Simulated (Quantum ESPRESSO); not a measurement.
# SrZrO3, cubic perovskite type, strained in the (001) plane: a series in biaxial strain in the plane, part 6 of 7

Aim: how the results for SrZrO3, cubic perovskite type, strained in the (001) plane change with biaxial strain in the plane.

Quantum ESPRESSO 7.5; plane-wave DFT, PBE, GBRV ultrasoft pseudopotentials.

So far. Step 3 (Variable-cell relaxation, -4 %):  The last row is no step: it is a fresh SCF in the final cell with a new plane-wave basis, -2 meV from the row before. Step 6 (Relaxing cell and ions, -3 %):  The last row is no step: it is a fresh SCF in the final cell with a new plane-wave basis, -1 meV from the row before.

The structure was built from a prototype and need not be the compound's stable phase.

## 9. Relaxing cell and ions, 3 %

Contents of m7.relax.in:

```
&control
  prefix = 'm7.relax'
  outdir = './out'
  pseudo_dir = './pseudo'
  nstep = 40
  forc_conv_thr = 0.001
  calculation = 'vc-relax'
/
&system
  ibrav = 0
  nat = 5
  ntyp = 3
  ecutwfc = 50
  ecutrho = 250
  occupations = 'fixed'
/
&electrons
  conv_thr = 1e-10
  mixing_beta = 0.6
  electron_maxstep = 120
/
&ions
/
&cell
  cell_dofree = 'z'
  press_conv_thr = 0.3
/
ATOMIC_SPECIES
  Sr  87.6200  sr_pbe_v1.uspp.F.UPF
  O   15.9990  o_pbe_v1.2.uspp.F.UPF
  Zr  91.2240  zr_pbe_v1.uspp.F.UPF
CELL_PARAMETERS angstrom
  4.29660354250000 0.00000000000000 0.00000000000000
  0.00000000000000 4.29660354250000 0.00000000000000
  0.00000000000000 0.00000000000000 4.17145975000000
ATOMIC_POSITIONS crystal
  Sr  0.000000000000 0.000000000000 0.000000000000
  O   0.500000000000 0.500000000000 0.000000000000
  Zr  0.500000000000 0.500000000000 0.500000000000
  O   0.500000000000 0.000000000000 0.500000000000
  O   0.000000000000 0.500000000000 0.500000000000
K_POINTS automatic
  6 6 6 0 0 0
```

Started as:

```bash
$ OMP_NUM_THREADS=1 mpirun -n 4 pw.x -nk 4 -in m7.relax.in > m7.relax.out
```

The program printed:

```text
[banner, memory and clock lines left out]
Program PWSCF v.7.5 starts
[...]
Message from routine setup:
[...]
number of electrons       =        40.00
     number of Kohn-Sham states=           20
     kinetic-energy cutoff     =      50.0000  Ry
     charge density cutoff     =     250.0000  Ry
[...]
number of k points=    40
[...]
Dense  grid:    34719 G-vectors     FFT dimensions: (  45,  45,  40)
[...]
negative rho (up, down):  1.250E-01 0.000E+00
     Starting wfcs are   38 randomized atomic wfcs
[...]
negative rho (up, down):  1.277E-01 0.000E+00
[...]
estimated scf accuracy    <       1.83926935 Ry
[...]
negative rho (up, down):  1.290E-01 0.000E+00
[...]
estimated scf accuracy    <       2.54130572 Ry
[...]
negative rho (up, down):  1.304E-01 0.000E+00
[...]
estimated scf accuracy    <       0.01674470 Ry
[...]
negative rho (up, down):  1.317E-01 0.000E+00
[...]
estimated scf accuracy    <       0.03207915 Ry
[...]
negative rho (up, down):  1.320E-01 0.000E+00
[...]
estimated scf accuracy    <       0.00266906 Ry
[...]
negative rho (up, down):  1.322E-01 0.000E+00
[...]
estimated scf accuracy    <       0.00179762 Ry
[...]
negative rho (up, down):  1.321E-01 0.000E+00
[...]
estimated scf accuracy    <       0.00005225 Ry
[...]
negative rho (up, down):  1.321E-01 0.000E+00
[...]
estimated scf accuracy    <       0.00005463 Ry
[...]
negative rho (up, down):  1.321E-01 0.000E+00
[...]
estimated scf accuracy    <       0.00001300 Ry
[...]
negative rho (up, down):  1.321E-01 0.000E+00
[...]
estimated scf accuracy    <       0.00000057 Ry
[...]
negative rho (up, down):  1.321E-01 0.000E+00
[...]
estimated scf accuracy    <       0.00000123 Ry
[...]
negative rho (up, down):  1.321E-01 0.000E+00
[...]
estimated scf accuracy    <       0.00000036 Ry
[...]
negative rho (up, down):  1.321E-01 0.000E+00
[...]
estimated scf accuracy    <       0.00000003 Ry
[...]
negative rho (up, down):  1.321E-01 0.000E+00
[...]
estimated scf accuracy    <          6.3E-09 Ry
[...]
negative rho (up, down):  1.321E-01 0.000E+00
[...]
estimated scf accuracy    <          1.9E-09 Ry
[...]
negative rho (up, down):  1.321E-01 0.000E+00
[...]
highest occupied level (ev):     8.2169
!    total energy              =    -266.94573173 Ry
     estimated scf accuracy    <          7.3E-11 Ry
[...]
one-electron contribution =     -68.64602778 Ry
     hartree contribution      =      54.75088786 Ry
     xc contribution           =     -58.03760765 Ry
     ewald contribution        =    -195.01298416 Ry
     convergence has been achieved in  16 iterations
     negative rho (up, down):  1.321E-01 0.000E+00
[...]
Total force =     0.000000     Total SCF correction =     0.000000
[...]
negative rho (up, down):  1.321E-01 0.000E+00
[...]
negative rho (up, down):  1.320E-01 0.000E+00
[...]
negative rho (up, down):  1.320E-01 0.000E+00
[...]
estimated scf accuracy    <       0.00004449 Ry
[...]
negative rho (up, down):  1.320E-01 0.000E+00
[...]
estimated scf accuracy    <       0.00002840 Ry
[...]
negative rho (up, down):  1.320E-01 0.000E+00
[...]
estimated scf accuracy    <       0.00000305 Ry
[...]
negative rho (up, down):  1.320E-01 0.000E+00
[...]
estimated scf accuracy    <       0.00000037 Ry
[...]
negative rho (up, down):  1.320E-01 0.000E+00
[...]
estimated scf accuracy    <       0.00000005 Ry
[...]
negative rho (up, down):  1.320E-01 0.000E+00
[...]
estimated scf accuracy    <          4.1E-09 Ry
[...]
negative rho (up, down):  1.320E-01 0.000E+00
[...]
estimated scf accuracy    <          3.0E-09 Ry
[...]
negative rho (up, down):  1.320E-01 0.000E+00
[...]
estimated scf accuracy    <          1.7E-10 Ry
[...]
negative rho (up, down):  1.320E-01 0.000E+00
[...]
highest occupied level (ev):     8.2966
!    total energy              =    -266.94642964 Ry
     estimated scf accuracy    <          2.2E-11 Ry
[...]
one-electron contribution =     -68.04993253 Ry
     hartree contribution      =      54.59332765 Ry
     xc contribution           =     -58.05921022 Ry
     ewald contribution        =    -195.43061454 Ry
     convergence has been achieved in   9 iterations
     negative rho (up, down):  1.320E-01 0.000E+00
[...]
Total force =     0.000000     Total SCF correction =     0.000000
[...]
negative rho (up, down):  1.320E-01 0.000E+00
[...]
negative rho (up, down):  1.320E-01 0.000E+00
[...]
negative rho (up, down):  1.320E-01 0.000E+00
[...]
estimated scf accuracy    <       0.00004496 Ry
[...]
negative rho (up, down):  1.320E-01 0.000E+00
[...]
estimated scf accuracy    <       0.00003097 Ry
[...]
negative rho (up, down):  1.320E-01 0.000E+00
[...]
estimated scf accuracy    <       0.00000285 Ry
[...]
negative rho (up, down):  1.320E-01 0.000E+00
[...]
estimated scf accuracy    <       0.00000042 Ry
[...]
negative rho (up, down):  1.320E-01 0.000E+00
[...]
estimated scf accuracy    <       0.00000005 Ry
[...]
negative rho (up, down):  1.320E-01 0.000E+00
[...]
estimated scf accuracy    <          3.8E-09 Ry
[...]
negative rho (up, down):  1.320E-01 0.000E+00
[...]
estimated scf accuracy    <          2.5E-09 Ry
[...]
negative rho (up, down):  1.320E-01 0.000E+00
[...]
estimated scf accuracy    <          1.5E-10 Ry
[...]
negative rho (up, down):  1.320E-01 0.000E+00
[...]
estimated scf accuracy    <          1.5E-11 Ry
[...]
negative rho (up, down):  1.320E-01 0.000E+00
[...]
highest occupied level (ev):     8.3749
!    total energy              =    -266.94663961 Ry
     estimated scf accuracy    <          9.4E-13 Ry
[...]
one-electron contribution =     -67.47042529 Ry
     hartree contribution      =      54.44255937 Ry
     xc contribution           =     -58.08086351 Ry
     ewald contribution        =    -195.83791017 Ry
     convergence has been achieved in  10 iterations
     negative rho (up, down):  1.320E-01 0.000E+00
[...]
Total force =     0.000000     Total SCF correction =     0.000000
[...]
negative rho (up, down):  1.320E-01 0.000E+00
[...]
negative rho (up, down):  1.320E-01 0.000E+00
[...]
negative rho (up, down):  1.320E-01 0.000E+00
[...]
estimated scf accuracy    <       0.00000024 Ry
[...]
negative rho (up, down):  1.320E-01 0.000E+00
[...]
estimated scf accuracy    <       0.00000014 Ry
[...]
negative rho (up, down):  1.320E-01 0.000E+00
[...]
estimated scf accuracy    <       0.00000001 Ry
[...]
negative rho (up, down):  1.320E-01 0.000E+00
[...]
estimated scf accuracy    <          1.5E-09 Ry
[...]
negative rho (up, down):  1.320E-01 0.000E+00
[...]
estimated scf accuracy    <          2.0E-10 Ry
[...]
negative rho (up, down):  1.320E-01 0.000E+00
[...]
estimated scf accuracy    <          1.6E-11 Ry
[...]
negative rho (up, down):  1.320E-01 0.000E+00
[...]
estimated scf accuracy    <          8.6E-12 Ry
[...]
negative rho (up, down):  1.320E-01 0.000E+00
[...]
highest occupied level (ev):     8.3693
!    total energy              =    -266.94664078 Ry
     estimated scf accuracy    <          9.8E-14 Ry
[...]
one-electron contribution =     -67.51146800 Ry
     hartree contribution      =      54.45315821 Ry
     xc contribution           =     -58.07930867 Ry
     ewald contribution        =    -195.80902232 Ry
     convergence has been achieved in   8 iterations
     negative rho (up, down):  1.320E-01 0.000E+00
[...]
Total force =     0.000000     Total SCF correction =     0.000000
[...]
negative rho (up, down):  1.320E-01 0.000E+00
[...]
number of electrons       =        40.00
     number of Kohn-Sham states=           20
     kinetic-energy cutoff     =      50.0000  Ry
     charge density cutoff     =     250.0000  Ry
[...]
number of k points=    40
[...]
Dense  grid:    34287 G-vectors     FFT dimensions: (  45,  45,  40)
[...]
negative rho (up, down):  1.248E-01 0.000E+00
     Starting wfcs are   38 randomized atomic wfcs
[...]
negative rho (up, down):  1.273E-01 0.000E+00
[...]
estimated scf accuracy    <       1.78976408 Ry
[...]
negative rho (up, down):  1.288E-01 0.000E+00
[...]
estimated scf accuracy    <       2.31819146 Ry
[...]
negative rho (up, down):  1.303E-01 0.000E+00
[...]
estimated scf accuracy    <       0.01652058 Ry
[...]
negative rho (up, down):  1.313E-01 0.000E+00
[...]
estimated scf accuracy    <       0.03689249 Ry
[...]
negative rho (up, down):  1.319E-01 0.000E+00
[...]
estimated scf accuracy    <       0.00429374 Ry
[...]
negative rho (up, down):  1.321E-01 0.000E+00
[...]
estimated scf accuracy    <       0.00234499 Ry
[...]
negative rho (up, down):  1.320E-01 0.000E+00
[...]
estimated scf accuracy    <       0.00002265 Ry
[...]
negative rho (up, down):  1.320E-01 0.000E+00
[...]
estimated scf accuracy    <       0.00017732 Ry
[...]
negative rho (up, down):  1.320E-01 0.000E+00
[...]
estimated scf accuracy    <       0.00002783 Ry
[...]
negative rho (up, down):  1.320E-01 0.000E+00
[...]
estimated scf accuracy    <       0.00000007 Ry
[...]
negative rho (up, down):  1.320E-01 0.000E+00
[...]
estimated scf accuracy    <       0.00000318 Ry
[...]
negative rho (up, down):  1.320E-01 0.000E+00
[...]
estimated scf accuracy    <       0.00000005 Ry
[...]
negative rho (up, down):  1.320E-01 0.000E+00
[...]
estimated scf accuracy    <          2.2E-09 Ry
[...]
negative rho (up, down):  1.320E-01 0.000E+00
[...]
estimated scf accuracy    <          1.0E-09 Ry
[...]
negative rho (up, down):  1.320E-01 0.000E+00
[...]
estimated scf accuracy    <          1.3E-10 Ry
[...]
negative rho (up, down):  1.320E-01 0.000E+00
[...]
estimated scf accuracy    <          1.1E-12 Ry
[...]
negative rho (up, down):  1.320E-01 0.000E+00
[...]
highest occupied level (ev):     8.3694
!    total energy              =    -266.94657168 Ry
     estimated scf accuracy    <          1.4E-13 Ry
[...]
one-electron contribution =     -67.51135047 Ry
     hartree contribution      =      54.45308964 Ry
     xc contribution           =     -58.07928853 Ry
     ewald contribution        =    -195.80902232 Ry
     convergence has been achieved in  17 iterations
     negative rho (up, down):  1.320E-01 0.000E+00
[...]
Total force =     0.000000     Total SCF correction =     0.000000
[...]
negative rho (up, down):  1.320E-01 0.000E+00
[...]
```

Run time: 83 s. Hardware: 4 MPI ranks of Arm Neoverse V1, shared host; peak memory 0.42 GiB; 5.5 min of CPU time.

The steps of the relaxation:

| step | energy less that of the first step (eV) | largest force (eV/Å) | volume (Å³) |
| --- | --- | --- | --- |
| 1 | 0.0000 | 0.0000 | 77.01 |
| 2 | -0.0095 | 0.0000 | 76.49 |
| 3 | -0.0124 | 0.0000 | 75.99 |
| 4 | -0.0124 | 0.0000 | 76.03 |
| 5 | -0.0114 | 0.0000 | 76.03 |

| conventional cell, symmetrised | before | after | change |
| --- | --- | --- | --- |
| a (Å) | 4.297 | 4.297 | -0.0 % |
| b (Å) | 4.297 | 4.297 | -0.0 % |
| c (Å) | 4.171 | 4.118 | -1.3 % |
| volume (Å³/atom) | 15.40 | 15.21 | -1.3 % |

Final coordinates:

```xyz
5
Lattice="4.2966 0.0000 0.0000 0.0000 4.2966 0.0000 0.0000 0.0000 4.1183" Properties=species:S:1:pos:R:3 pbc="T T T"
Sr    0.0000    0.0000    0.0000
O     2.1483    2.1483    0.0000
Zr    2.1483    2.1483    2.0591
O     2.1483    0.0000    2.0591
O     0.0000    2.1483    2.0591
```

 The last row is no step: it is a fresh SCF in the final cell with a new plane-wave basis, +1 meV from the row before.

This step gave:

| Item | Value |
| --- | --- |
| free energy | -3631.9931 eV |
| valence top, on the run's zero | 8.369 eV |

## 10. Self-consistent run, 3 %

Contents of m7.scf.in:

```
&control
  prefix = 'm7.scf'
  outdir = './out'
  pseudo_dir = './pseudo'
  calculation = 'scf'
  tprnfor = .true.
/
&system
  ibrav = 0
  nat = 5
  ntyp = 3
  ecutwfc = 40
  ecutrho = 200
  occupations = 'fixed'
  nbnd = 24
/
&electrons
  conv_thr = 1e-09
  mixing_beta = 0.6
  electron_maxstep = 120
/
ATOMIC_SPECIES
  Sr  87.6200  sr_pbe_v1.uspp.F.UPF
  O   15.9990  o_pbe_v1.2.uspp.F.UPF
  Zr  91.2240  zr_pbe_v1.uspp.F.UPF
CELL_PARAMETERS angstrom
  4.29660354200000 0.00000000000000 0.00000000000000
  0.00000000000000 4.29660354200000 0.00000000000000
  0.00000000000000 0.00000000000000 4.11825891000000
ATOMIC_POSITIONS crystal
  Sr  0.000000000000 0.000000000000 0.000000000000
  O   0.500000000000 0.500000000000 0.000000000000
  Zr  0.500000000000 0.500000000000 0.500000000000
  O   0.500000000000 0.000000000000 0.500000000000
  O   0.000000000000 0.500000000000 0.500000000000
K_POINTS automatic
  6 6 6 0 0 0
```

Started as:

```bash
$ OMP_NUM_THREADS=1 mpirun -n 4 pw.x -nk 4 -in m7.scf.in > m7.scf.out
```

The program printed:

```text
[banner, memory and clock lines left out]
Program PWSCF v.7.5 starts
[...]
Message from routine setup:
[...]
number of electrons       =        40.00
     number of Kohn-Sham states=           24
     kinetic-energy cutoff     =      40.0000  Ry
     charge density cutoff     =     200.0000  Ry
[...]
number of k points=    40
[...]
Dense  grid:    24547 G-vectors     FFT dimensions: (  40,  40,  36)
[...]
negative rho (up, down):  1.231E-01 0.000E+00
     Starting wfcs are   38 randomized atomic wfcs
[...]
negative rho (up, down):  1.260E-01 0.000E+00
[...]
estimated scf accuracy    <       1.82672592 Ry
[...]
negative rho (up, down):  1.271E-01 0.000E+00
[...]
estimated scf accuracy    <       2.70023151 Ry
[...]
negative rho (up, down):  1.284E-01 0.000E+00
[...]
estimated scf accuracy    <       0.02645667 Ry
[...]
negative rho (up, down):  1.304E-01 0.000E+00
[...]
estimated scf accuracy    <       0.01655692 Ry
[...]
negative rho (up, down):  1.305E-01 0.000E+00
[...]
estimated scf accuracy    <       0.00272005 Ry
[...]
negative rho (up, down):  1.306E-01 0.000E+00
[...]
estimated scf accuracy    <       0.00097454 Ry
[...]
negative rho (up, down):  1.306E-01 0.000E+00
[...]
estimated scf accuracy    <       0.00001717 Ry
[...]
negative rho (up, down):  1.306E-01 0.000E+00
[...]
estimated scf accuracy    <       0.00000513 Ry
[...]
negative rho (up, down):  1.306E-01 0.000E+00
[...]
estimated scf accuracy    <       0.00000216 Ry
[...]
negative rho (up, down):  1.306E-01 0.000E+00
[...]
estimated scf accuracy    <       0.00000015 Ry
[...]
negative rho (up, down):  1.306E-01 0.000E+00
[...]
estimated scf accuracy    <       0.00000006 Ry
[...]
negative rho (up, down):  1.306E-01 0.000E+00
[...]
highest occupied, lowest unoccupied level (ev):     8.3699   11.4784
!    total energy              =    -266.94554824 Ry
     estimated scf accuracy    <          3.2E-10 Ry
[...]
one-electron contribution =     -67.50999729 Ry
     hartree contribution      =      54.45233676 Ry
     xc contribution           =     -58.07886537 Ry
     ewald contribution        =    -195.80902233 Ry
     convergence has been achieved in  12 iterations
     negative rho (up, down):  1.306E-01 0.000E+00
[...]
Total force =     0.000000     Total SCF correction =     0.000000
[...]
```

Run time: 13 s. Hardware: 4 MPI ranks; peak memory 0.33 GiB.

Read from the output:

| Quantity | Value |
| --- | --- |
| free energy | -3631.9792 eV |
| valence top, on the run's zero | 8.370 eV |
| conduction bottom, on the run's zero | 11.48 eV |
| gap by band count | 3.108 eV |

## 11. Complex band structure, 3 %

Contents of m7.cbs.in:

```
&inputcond
  outdir = './out'
  prefixl = 'm7.scf'
  band_file = 'm7.cbs'
  ikind = 0
  ewind = 4.0
  epsproj = 1e-05
  nz1 = 7
  energy0 = 5.55
  denergy = -0.15
/
3
  0.00000000 0.00000000 1.00000000
  0.50000000 0.00000000 1.00000000
  0.50000000 0.50000000 1.00000000
45
```

Started as:

```bash
$ OMP_NUM_THREADS=1 mpirun -n 4 pwcond.x -in m7.cbs.in > m7.cbs.out
```

The program printed:

```text
[banner, memory and clock lines left out]
Program PWCOND v.7.5 starts
[citation notice left out]

[...]
./out/m7.scf.save/

[...]
negative rho (up, down):  1.306E-01 0.000E+00
     Reading collected, re-writing distributed wavefunctions

===== INPUT FILE containing the left lead =====

     GEOMETRY:

     lattice parameter (alat)  =       8.1194  a.u.
     the volume                =     513.0513 (a.u.)^3
     the cross section         =      65.9247 (a.u.)^2
     l of the unit cell        =       0.9585 (alat)
[...]
0.1550888  -0.0000000  -0.9000000
 Left moving states:
   k1(2pi/a)   k2(2pi/a)   E-Ef (eV)
   0.0546413   0.0000000  -0.9000000
  -0.1550888  -0.0000000  -0.9000000
  -0.1550888  -0.0000000  -0.9000000

---  E-Ef =   -1.0500000  k =    0.5000000   0.5000000
---  ie =         45  ik =          3
 Nchannels of the left tip =            3
 Right moving states:
   k1(2pi/a)   k2(2pi/a)   E-Ef (eV)
  -0.0850796   0.0000000  -1.0500000
   0.1224647  -0.0000000  -1.0500000
   0.1224647  -0.0000000  -1.0500000
 Left moving states:
   k1(2pi/a)   k2(2pi/a)   E-Ef (eV)
   0.0850796   0.0000000  -1.0500000
  -0.1224646  -0.0000000  -1.0500000
  -0.1224646  -0.0000000  -1.0500000

[...]
```

It took 2.8 min on 4 MPI ranks; peak memory 0.3 GiB; 11 min of CPU time.

K across = (0, 0) in the cell's reciprocal vectors; values within 0.0025 1/Å of each other count once, columns are sorted by size at each energy, a dash where no further value was kept. Im kz of the slowest decaying states against energy, zero at the highest filled level of the SCF mesh:

| energy (eV) | decay 1 (Å⁻¹) | decay 2 (Å⁻¹) | decay 3 (Å⁻¹) |
| --- | --- | --- | --- |
| -1.05 | 0.301 | 0.852 | 0.94 |
| -0.75 | 0.147 | 0.203 | 0.357 |
| -0.45 | 0.303 | 0.372 | 0.396 |
| -0.15 | 0.102 | 0.255 | 0.377 |
| 0.00 | 0.137 | 0.284 | 0.402 |
| 0.15 | 0.163 | 0.303 | 0.422 |
| 0.45 | 0.201 | 0.324 | 0.452 |
| 0.90 | 0.24 | 0.335 | 0.459 |
| 1.20 | 0.258 | 0.333 | 0.457 |
| 1.50 | 0.272 | 0.324 | 0.452 |
| 1.80 | 0.283 | 0.309 | 0.442 |
| 2.10 | 0.287 | 0.29 | 0.428 |
| 2.40 | 0.257 | 0.294 | 0.411 |
| 2.70 | 0.216 | 0.294 | 0.392 |
| 3.00 | 0.154 | 0.258 | 0.285 |
| 3.30 | 0.264 | 0.352 | 0.431 |
| 3.60 | 0.151 | 0.224 | 0.338 |
| 4.05 | 0.097 | 0.312 | 0.351 |
| 4.35 | 0.259 | 0.303 | 0.337 |
| 4.65 | 0.148 | 0.235 | 0.323 |
| 4.95 | 0.118 | 0.312 | 0.452 |
| 5.25 | 0.299 | 0.446 | 0.674 |
| 5.55 | 0.285 | 0.427 | 0.653 |

(Continued in part 7 of 7.)

[Logs are printed without paths, hosts, clocks, repeated set-up lines and the standing remarks that a program may print on its own settings, such as how far it seeks lower states.]

[Hosts, paths, dates, database ids (printed as entryN), source tags and the programs' standing remarks are cut or masked in the printed files.]

[Maps of the electrostatic potential energy from the unnamed code leave out the sawtooth potential of an applied field or a dipole correction, so their vacuum need not be flat; planar profiles and work functions include it.]
